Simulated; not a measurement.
# Superlattices: ScAlN2 by DFT and G0W0

Wanted: a short ladder of methods on each member of a series (ScAlN2; superlattices).

Calculated with an electronic-structure code; PBEsol, HSE06 and G0W0, plane waves, PAW.

This is a report of a sequence of runs, with most program output left out.

The structure was built from a prototype and need not be the compound's stable phase.

### Step 1. The starting structure

Symmetry: P3m1, No. 156, trigonal system. Conventional cell: a = 3.328 Å, b = 3.328 Å, c = 5.100 Å, α = 90.00°, β = 90.00°, γ = 120.00°. Nearest to Al lie 4 N at 1.88 to 1.98 Å. Nearest to N lie 1 Al at 1.88 Å and 3 Sc at 2.01 Å. Nearest to Sc lie 4 N at 2.01 to 2.15 Å. Nearest to N lie 3 Al at 1.98 Å and 1 Sc at 2.15 Å. It derives from AlN. Farther neighbours and most contacts between anions are not listed.

Coordinates:

```cif
data_structure
_symmetry_space_group_name_H-M 'P 1'
_symmetry_Int_Tables_number 1
_cell_length_a 3.3279
_cell_length_b 3.3279
_cell_length_c 5.1004
_cell_angle_alpha 90.000
_cell_angle_beta 90.000
_cell_angle_gamma 120.000
_cell_volume 48.92
loop_
_atom_site_label
_atom_site_type_symbol
_atom_site_fract_x
_atom_site_fract_y
_atom_site_fract_z
_atom_site_occupancy
Al1 Al 0.33333 0.66667 0.04842 1
N2 N 0.33333 0.66667 0.41745 1
Sc3 Sc 0.66667 0.33333 0.53538 1
N4 N 0.66667 0.33333 0.95598 1
```

The structure was relaxed with PBEsol.

### Step 2. ScAlN2, (AlN)1(ScN)1 along [0001]: PBEsol

The cheap functional maps the bands first; the places of the edges decide which points the dearer methods must see.

This step: DFT, PBEsol, plane waves, PAW; PAW set soft_1.

Contents of input.yaml:

```yaml
crystal:
  lattice:
    - [3.32785183, 0.0, 0.0]
    - [-1.663925915, 2.8820042248, 0.0]
    - [0.0, 0.0, 5.1004472896]
  atoms:
    - { symbol: Al, position: [0.3333333333, 0.6666666667, 0.0484213202] }
    - { symbol: "N", position: [0.3333333333, 0.6666666667, 0.4174526735] }
    - { symbol: Sc, position: [0.6666666667, 0.3333333333, 0.5353816109] }
    - { symbol: "N", position: [0.6666666667, 0.3333333333, 0.9559789376] }
kpoints:
  mp_grid: { grid: [12, 12, 4] }
  band_path:
    path:
      - [[0.0, 0.0, 0.0], [0.5, 0.0, 0.0], [0.33333333, 0.33333333, 0.0], [0.0, 0.0, 0.0], [0.0, 0.0, 0.5], [0.5, 0.0, 0.5], [0.33333333, 0.33333333, 0.5], [0.0, 0.0, 0.5]]
      - [[0.5, 0.0, 0.5], [0.5, 0.0, 0.0]]
      - [[0.33333333, 0.33333333, 0.5], [0.33333333, 0.33333333, 0.0]]
    npoints: 10
hamiltonian:
  xc: pbesol
  pseudopotentials: { kind: paw, paw: { folder: soft_1 }, xc_functional: pbe }
scf:
  occupations: { method: fermi_dirac, width: 0.02 }
  n_extra_bands: 5
output:
  eigenvalues: true
  forces: true
  stress: true
  write_density: true
  write_potential: true
  elf: true
  volumetric_format: npy
```

Run with:

```sh
dft run input.yaml --threads 8 --pin off --max-ram 17510MiB --backend cpu --events-out ev --progress --plain --runs-dir out
```

Elapsed: 3.2 s, on 8 threads of Arm Neoverse N1, shared host; peak memory 0.46 GiB; 18 s of CPU time.

Numbers from this step:

| Quantity | Value |
| --- | --- |
| pressure | 0.002076 GPa |
| filled bands | 12 |
| gap | 3.258 eV |
| valence top at | H |
| conduction bottom at | H |
| least direct gap | 3.258 eV |

The gap is direct, at (0.333, 0.333, 0.500).

The electronic bands at the labelled points (eV, zero at the top of the highest nominally filled band):

| point | band 9 | band 10 | band 11 | band 12 | band 13 | band 14 | band 15 | band 16 |
| --- | --- | --- | --- | --- | --- | --- | --- | --- |
| Γ | -1.49 | -0.63 | -0.63 | -0.19 | 3.26 | 5.12 | 5.12 | 6.83 |
| halfway | -1.84 | -1.30 | -0.76 | -0.19 | 4.19 | 5.03 | 5.34 | 6.12 |
| M | -1.85 | -1.52 | -0.45 | -0.20 | 3.76 | 4.89 | 5.60 | 5.75 |
| halfway | -2.30 | -1.63 | -0.75 | -0.13 | 3.73 | 4.81 | 5.46 | 5.72 |
| K | -2.09 | -1.32 | -1.30 | -0.01 | 3.28 | 5.26 | 5.29 | 5.44 |
| halfway | -2.11 | -1.32 | -0.89 | -0.19 | 4.36 | 4.60 | 5.85 | 6.12 |
| Γ | -1.49 | -0.63 | -0.63 | -0.19 | 3.26 | 5.12 | 5.12 | 6.83 |
| halfway | -1.52 | -0.82 | -0.63 | -0.63 | 3.96 | 5.31 | 5.31 | 7.02 |
| A | -1.55 | -1.40 | -0.63 | -0.63 | 4.89 | 5.50 | 5.50 | 6.24 |
| halfway | -1.51 | -1.44 | -0.59 | -0.51 | 4.50 | 5.43 | 5.45 | 6.89 |
| L | -1.78 | -1.63 | -0.24 | -0.15 | 3.87 | 4.87 | 5.63 | 5.90 |
| halfway | -2.37 | -1.36 | -0.42 | -0.06 | 3.70 | 4.83 | 5.80 | 6.09 |
| H | -2.14 | -1.14 | -0.71 | 0.00 | 3.26 | 4.75 | 5.82 | 7.08 |
| halfway | -1.99 | -1.17 | -0.83 | -0.29 | 4.65 | 4.97 | 5.73 | 6.77 |
| A | -1.55 | -1.40 | -0.63 | -0.63 | 4.89 | 5.50 | 5.50 | 6.24 |
| jump to L | -1.78 | -1.63 | -0.24 | -0.15 | 3.87 | 4.87 | 5.63 | 5.90 |
| halfway | -1.95 | -1.66 | -0.29 | -0.22 | 3.73 | 4.97 | 5.74 | 6.09 |
| M | -1.85 | -1.52 | -0.45 | -0.20 | 3.76 | 4.89 | 5.60 | 5.75 |
| jump to H | -2.14 | -1.14 | -0.71 | 0.00 | 3.26 | 4.75 | 5.82 | 7.08 |
| halfway | -1.75 | -1.35 | -1.23 | 0.00 | 3.27 | 5.12 | 5.51 | 6.16 |
| K | -2.09 | -1.32 | -1.30 | -0.01 | 3.28 | 5.26 | 5.29 | 5.44 |

### Step 3. ScAlN2, (AlN)1(ScN)1 along [0001]: G0W0

Now the one-shot GW correction: screening in the RPA, then the self-energy of the levels asked for. This step takes PAW set soft_1 files.

This step: G0W0 on PBEsol, plane waves, PAW; PAW set soft_1.

input.yaml, the sections that differ from step 2:

```yaml
kpoints:
  mp_grid: { grid: [6, 6, 4] }
scf:
  occupations: { method: fixed }
gw:
  n_empty_bands: 128
  ecut_chi: 110.0
  qp_bands: [v2, c2]
  qp_kpoints: band_edges
  screening: { model: contour_deformation }
# crystal, hamiltonian: as in step 2
# output: removed
```

It took 79 s on 8 threads; peak memory 0.79 GiB.

This step gave:

```yaml
bands_summed: 140
rpa_eps_infinity_on_this_mesh_eigenvalues: 5.683, 5.708, 5.708
plane_waves_in_the_screening_matrix: 123
q_points_in_the_mesh: 144
g0w0_gap_on_the_mesh: 4.169 eV
k_of_the_valence_top: 0.3333, 0.3333, -0.5
k_of_the_conduction_bottom: 0, 0, 0
starting_gap_on_the_mesh: 3.258 eV
z_at_the_valence_top: 0.7495
z_at_the_conduction_bottom: 0.8022
least_direct_g0w0_gap_on_the_computed_points: 4.438 eV
```

The gap on the mesh goes from 3.26 eV to 4.17 eV, a correction of +0.91 eV. Between the two edge states, bare exchange in place of the xc potential would open the gap by 7.76 eV, and correlation takes back 6.85 eV.

### Step 4. ScAlN2, (AlN)1(ScN)1 along [0001]: HSE06

HSE06 mixes in a quarter of exact exchange at short range. Exchange couples all pairs of k points, which makes a full band path dear, so levels are read on the mesh and at chosen points.

This step: DFT, HSE06, plane waves, PAW; PAW set soft_1.

Contents of input.yaml:

```yaml
crystal:
  lattice:
    - [3.32785183, 0.0, 0.0]
    - [-1.663925915, 2.8820042248, 0.0]
    - [0.0, 0.0, 5.1004472896]
  atoms:
    - { symbol: Al, position: [0.3333333333, 0.6666666667, 0.0484213202] }
    - { symbol: "N", position: [0.3333333333, 0.6666666667, 0.4174526735] }
    - { symbol: Sc, position: [0.6666666667, 0.3333333333, 0.5353816109] }
    - { symbol: "N", position: [0.6666666667, 0.3333333333, 0.9559789376] }
kpoints:
  mp_grid: { grid: [6, 6, 4] }
  band_path:
    path:
      - [0.0, 0.0, 0.0]
      - [0.5, 0.0, 0.0]
      - [0.33333333, 0.33333333, 0.0]
      - [0.0, 0.0, 0.5]
      - [0.5, 0.0, 0.5]
      - [0.33333333, 0.33333333, 0.5]
    npoints: 1
hamiltonian:
  xc: hse06
  pseudopotentials: { kind: paw, paw: { folder: soft_1 } }
scf:
  occupations: { method: fixed }
  n_extra_bands: 5
output:
  eigenvalues: true
  write_density: true
  write_potential: true
  elf: true
  volumetric_format: npy
```

Run time: 24 s. Hardware: 8 threads; peak memory 1.6 GiB.

This step gave:

| Quantity | Value |
| --- | --- |
| gap | 4.550 eV |
| valence top at | H |
| conduction bottom at | Γ |
| least direct gap | 4.631 eV |
| exact-exchange fraction | 0.25 |

The gap stands +1.29 eV against PBEsol, and the conduction bottom moves to Γ.

### Step 5. ScAlN2, (AlN)2(ScN)2 along [0001]: PBEsol

This step: DFT, PBEsol, plane waves, PAW; PAW set soft_1.

Contents of input.yaml:

```yaml
crystal:
  lattice:
    - [3.3046644441, 0.0, 0.0]
    - [-1.6523322221, 2.8619233596, 0.0]
    - [0.0, 0.0, 10.3503616117]
  atoms:
    - { symbol: Al, position: [0.3333333333, 0.6666666667, 0.0286679876] }
    - { symbol: "N", position: [0.3333333333, 0.6666666667, 0.2120668889] }
    - { symbol: Al, position: [0.6666666667, 0.3333333333, 0.2578515537] }
    - { symbol: "N", position: [0.6666666667, 0.3333333333, 0.4398211601] }
    - { symbol: Sc, position: [0.3333333333, 0.6666666667, 0.5020872234] }
    - { symbol: "N", position: [0.3333333333, 0.6666666667, 0.7066040052] }
    - { symbol: Sc, position: [0.6666666667, 0.3333333333, 0.7734047555] }
    - { symbol: "N", position: [0.6666666667, 0.3333333333, 0.980012854] }
kpoints:
  mp_grid: { grid: [12, 12, 2] }
  band_path:
    path:
      - [[0.0, 0.0, 0.0], [0.5, 0.0, 0.0], [0.33333333, 0.33333333, 0.0], [0.0, 0.0, 0.0], [0.0, 0.0, 0.5], [0.5, 0.0, 0.5], [0.33333333, 0.33333333, 0.5], [0.0, 0.0, 0.5]]
      - [[0.5, 0.0, 0.5], [0.5, 0.0, 0.0]]
      - [[0.33333333, 0.33333333, 0.5], [0.33333333, 0.33333333, 0.0]]
    npoints: 10
hamiltonian:
  xc: pbesol
  pseudopotentials: { kind: paw, paw: { folder: soft_1 }, xc_functional: pbe }
scf:
  occupations: { method: fermi_dirac, width: 0.02 }
  n_extra_bands: 6
output:
  eigenvalues: true
  forces: true
  stress: true
  write_density: true
  write_potential: true
  elf: true
  volumetric_format: npy
```

Elapsed: 6.3 s, on 8 threads; peak memory 0.56 GiB; 47 s of CPU time.

Numbers from this step:

```
pressure             : -0.002958 GPa
gap                  : 3.078 eV
valence top at       : K
conduction bottom at : H
least direct gap     : 3.082 eV
```

The gap is indirect, with the least direct gap 0.003 eV higher.

The structure is trigonal, space group P3m1 (No. 156). Conventional cell: a = 3.305 Å, b = 3.305 Å, c = 10.350 Å, α = 90.00°, β = 90.00°, γ = 120.00°. Nearest to Al lie 4 N at 1.90 to 1.97 Å. N has 4 Al at 1.90 to 1.97 Å nearest. Nearest to Al lie 4 N at 1.88 to 1.97 Å. N has 1 Al at 1.88 Å and 3 Sc at 2.01 Å nearest. Sc has 4 N at 2.01 to 2.12 Å nearest. Nearest to N lie 4 Sc at 2.03 to 2.12 Å. It derives from AlN. Farther neighbours and most contacts between anions are not listed.

The structure was relaxed with PBEsol.

### Step 6. ScAlN2, (AlN)2(ScN)2 along [0001]: G0W0

This step: G0W0 on PBEsol, plane waves, PAW; PAW set soft_1.

input.yaml, the sections that differ from step 5:

```yaml
kpoints:
  mp_grid: { grid: [6, 6, 2] }
scf:
  occupations: { method: fixed }
gw:
  n_empty_bands: 256
  ecut_chi: 110.0
  qp_bands: [v2, c2]
  qp_kpoints: band_edges
  screening: { model: contour_deformation }
# crystal, hamiltonian: as in step 5
# output: removed
```

Run time: 2.9 min. Hardware: 8 threads; peak memory 2.2 GiB; 21 min of CPU time.

This step gave:

```yaml
bands_summed: 280
rpa_eps_infinity_on_this_mesh_eigenvalues: 5.607, 5.622, 5.622
plane_waves_in_the_screening_matrix: 263
g0w0_gap_on_the_mesh: 4.446 eV
k_of_the_valence_top: 0, -0.5, 0
k_of_the_conduction_bottom: 0, 0, 0
starting_gap_on_the_mesh: 3.078 eV
least_direct_g0w0_gap_on_the_computed_points: 4.528 eV
```

The gap on the mesh goes from 3.08 eV to 4.45 eV, a correction of +1.37 eV, though a band edge has moved to another state.

### Step 7. ScAlN2, (AlN)2(ScN)2 along [0001]: HSE06

This step: DFT, HSE06, plane waves, PAW; PAW set soft_1.

input.yaml, as its differences from that of step 6:

```diff
@@ -16,12 +16,18 @@
   mp_grid: { grid: [6, 6, 2] }
+  band_path:
+    path:
+      - [0.0, 0.0, 0.0]
+      - [0.5, 0.0, 0.0]
+      - [0.33333333, 0.33333333, 0.0]
+      - [0.0, 0.0, 0.5]
+      - [0.5, 0.0, 0.5]
+      - [0.33333333, 0.33333333, 0.5]
+    npoints: 1
 hamiltonian:
-  xc: pbesol
-  pseudopotentials: { kind: paw, paw: { folder: soft_1 }, xc_functional: pbe }
+  xc: hse06
+  pseudopotentials: { kind: paw, paw: { folder: soft_1 } }
 scf:
   occupations: { method: fixed }
-gw:
-  n_empty_bands: 256
-  ecut_chi: 110.0
-  qp_bands: [v2, c2]
-  qp_kpoints: band_edges
-  screening: { model: contour_deformation }
+  n_extra_bands: 6
+output:
+  eigenvalues: true
```

The job ended after 47 s (8 threads; peak memory 2.1 GiB; 5.5 min of CPU time).

Numbers from this step:

- gap: 4.420 eV
- valence top at: K
- conduction bottom at: H
- least direct gap: 4.424 eV

The gap stands +1.34 eV against PBEsol.

### Step 8. ScAlN2, (AlN)3(ScN)3 along [0001]: PBEsol

This step: DFT, PBEsol, plane waves, PAW; PAW set soft_1.

Contents of input.yaml:

```yaml
crystal:
  lattice:
    - [3.2967287773, 0.0, 0.0]
    - [-1.6483643887, 2.8550508705, 0.0]
    - [0.0, 0.0, 15.6017762294]
  atoms:
    - { symbol: Al, position: [0.3333333333, 0.6666666667, 0.0211159603] }
    - { symbol: "N", position: [0.3333333333, 0.6666666667, 0.1427762209] }
    - { symbol: Al, position: [0.6666666667, 0.3333333333, 0.1743226784] }
    - { symbol: "N", position: [0.6666666667, 0.3333333333, 0.2961938359] }
    - { symbol: Al, position: [0.3333333333, 0.6666666667, 0.3277048336] }
    - { symbol: "N", position: [0.3333333333, 0.6666666667, 0.4483246449] }
    - { symbol: Sc, position: [0.6666666667, 0.3333333333, 0.4905576048] }
    - { symbol: "N", position: [0.6666666667, 0.3333333333, 0.6260444802] }
    - { symbol: Sc, position: [0.3333333333, 0.6666666667, 0.6709052438] }
    - { symbol: "N", position: [0.3333333333, 0.6666666667, 0.8062839737] }
    - { symbol: Sc, position: [0.6666666667, 0.3333333333, 0.8513274535] }
    - { symbol: "N", position: [0.6666666667, 0.3333333333, 0.9882413845] }
kpoints:
  mp_grid: { grid: [12, 12, 2] }
  band_path:
    path:
      - [[0.0, 0.0, 0.0], [0.5, 0.0, 0.0], [0.33333333, 0.33333333, 0.0], [0.0, 0.0, 0.0], [0.0, 0.0, 0.5], [0.5, 0.0, 0.5], [0.33333333, 0.33333333, 0.5], [0.0, 0.0, 0.5]]
      - [[0.5, 0.0, 0.5], [0.5, 0.0, 0.0]]
      - [[0.33333333, 0.33333333, 0.5], [0.33333333, 0.33333333, 0.0]]
    npoints: 10
hamiltonian:
  xc: pbesol
  pseudopotentials: { kind: paw, paw: { folder: soft_1 }, xc_functional: pbe }
scf:
  occupations: { method: fermi_dirac, width: 0.02 }
  n_extra_bands: 8
output:
  eigenvalues: true
  forces: true
  stress: true
  write_density: true
  write_potential: true
  elf: true
  volumetric_format: npy
```

Wall time 16 s (8 threads); peak memory 0.88 GiB.

Numbers from this step:

* pressure: -1.73e-4 GPa
* gap: 2.829 eV
* valence top at: H
* conduction bottom at: K
* least direct gap: 2.829 eV

The gap is indirect, with the least direct gap 0.001 eV higher.

Electronic bands along the path, in eV, zero at the top of the highest nominally filled band:

```csv
point,band 33,band 34,band 35,band 36,band 37,band 38,band 39,band 40
Γ,-0.81,-0.48,-0.48,-0.22,3.29,4.54,4.56,4.56
halfway,-0.76,-0.76,-0.48,-0.25,3.29,4.16,4.56,4.58
M,-0.74,-0.46,-0.36,-0.09,3.01,3.72,3.93,4.63
halfway,-0.77,-0.48,-0.31,-0.11,3.10,3.53,3.96,4.15
K,-0.81,-0.43,-0.41,0.00,2.83,3.28,3.64,4.08
halfway,-0.80,-0.74,-0.47,-0.23,3.43,3.80,4.38,4.67
Γ,-0.81,-0.48,-0.48,-0.22,3.29,4.54,4.56,4.56
halfway,-0.81,-0.48,-0.48,-0.24,3.34,4.39,4.56,4.56
A,-0.81,-0.48,-0.48,-0.27,3.39,4.27,4.56,4.56
halfway,-0.81,-0.74,-0.47,-0.25,3.28,4.19,4.56,4.60
L,-0.80,-0.49,-0.35,-0.08,2.97,3.76,3.96,4.65
halfway,-0.77,-0.55,-0.28,-0.11,3.08,3.53,3.95,4.21
H,-0.77,-0.52,-0.35,0.00,2.83,3.29,3.63,4.11
halfway,-0.79,-0.74,-0.47,-0.23,3.42,3.80,4.41,4.64
A,-0.81,-0.48,-0.48,-0.27,3.39,4.27,4.56,4.56
jump to L,-0.80,-0.49,-0.35,-0.08,2.97,3.76,3.96,4.65
halfway,-0.76,-0.47,-0.35,-0.09,2.99,3.74,3.94,4.64
M,-0.74,-0.46,-0.36,-0.09,3.01,3.72,3.93,4.63
jump to H,-0.77,-0.52,-0.35,0.00,2.83,3.29,3.63,4.11
halfway,-0.86,-0.47,-0.38,0.00,2.83,3.28,3.64,4.09
K,-0.81,-0.43,-0.41,0.00,2.83,3.28,3.64,4.08
```

The cell holds 12 atoms: 3 Al, 6 N and 3 Sc. Its edges and angles: a = 3.297 Å, b = 3.297 Å, c = 15.602 Å, α = 90.0°, β = 90.0°, γ = 120.0°. It derives from AlN. Regions: AlN, 6 atoms (3 Al and 3 N); ScN, 6 atoms (3 Sc and 3 N). The structure's axis is c.

The structure was relaxed with PBEsol.

### Step 9. ScAlN2, (AlN)3(ScN)3 along [0001]: G0W0

This step: G0W0 on PBEsol, plane waves, PAW; PAW set soft_1.

input.yaml, the sections that differ from step 8:

```yaml
kpoints:
  mp_grid: { grid: [6, 6, 2] }
scf:
  occupations: { method: fixed }
gw:
  n_empty_bands: 384
  ecut_chi: 110.0
  qp_bands: [v4, c4]
  qp_kpoints: band_edges
  screening: { model: contour_deformation }
# crystal, hamiltonian: as in step 8
# output: removed
```

It took 13 min on 8 threads; peak memory 4.7 GiB; 1.6 h of CPU time.

Numbers from this step:

* bands summed: 420
* RPA ε∞ on this mesh (eigenvalues): 5.522, 5.608, 5.608
* plane waves in the screening matrix: 381
* G0W0 gap on the mesh: 4.262 eV
* k of the valence top: 0, -0.5, -0.5
* k of the conduction bottom: 0, -0.5, -0.5
* starting gap on the mesh: 2.828 eV
* least direct G0W0 gap on the computed points: 4.262 eV

The gap on the mesh goes from 2.83 eV to 4.26 eV, a correction of +1.43 eV, though a band edge has moved to another state.

### Step 10. ScAlN2, (AlN)3(ScN)3 along [0001]: HSE06

This step: DFT, HSE06, plane waves, PAW; PAW set soft_1.

input.yaml, as its differences from that of step 9:

```diff
@@ -20,12 +20,22 @@
   mp_grid: { grid: [6, 6, 2] }
+  band_path:
+    path:
+      - [0.0, 0.0, 0.0]
+      - [0.5, 0.0, 0.0]
+      - [0.33333333, 0.33333333, 0.0]
+      - [0.0, 0.0, 0.5]
+      - [0.5, 0.0, 0.5]
+      - [0.33333333, 0.33333333, 0.5]
+    npoints: 1
 hamiltonian:
-  xc: pbesol
-  pseudopotentials: { kind: paw, paw: { folder: soft_1 }, xc_functional: pbe }
+  xc: hse06
+  pseudopotentials: { kind: paw, paw: { folder: soft_1 } }
 scf:
   occupations: { method: fixed }
-gw:
-  n_empty_bands: 384
-  ecut_chi: 110.0
-  qp_bands: [v4, c4]
-  qp_kpoints: band_edges
-  screening: { model: contour_deformation }
+  n_extra_bands: 8
+output:
+  eigenvalues: true
+  write_density: true
+  write_potential: true
+  elf: true
+  volumetric_format: npy
```

It took 1.9 min on 8 threads; peak memory 3.4 GiB.

This step gave:

```
gap                  : 4.135 eV
valence top at       : H
conduction bottom at : K
least direct gap     : 4.136 eV
```

The gap stands +1.31 eV against PBEsol.

(Continued in part 2 of 2.)

[Paths, hosts, dates, memory and timing lines, banners, echoed tables and standing remarks are left out of the program output.]

[Logs are printed without paths, hosts, clocks, repeated set-up lines and the standing remarks that a program may print on its own settings, such as how far it seeks lower states.]

[Runs of the session that timed out or met a known fault of the program may be left out.]

[Cells called generated may have been cut or substituted from an entry of the Crystallography Open Database or the Materials Project.]

[Hosts, paths, dates, database ids (printed as entryN), source tags and the programs' standing remarks are cut or masked in the printed files.]
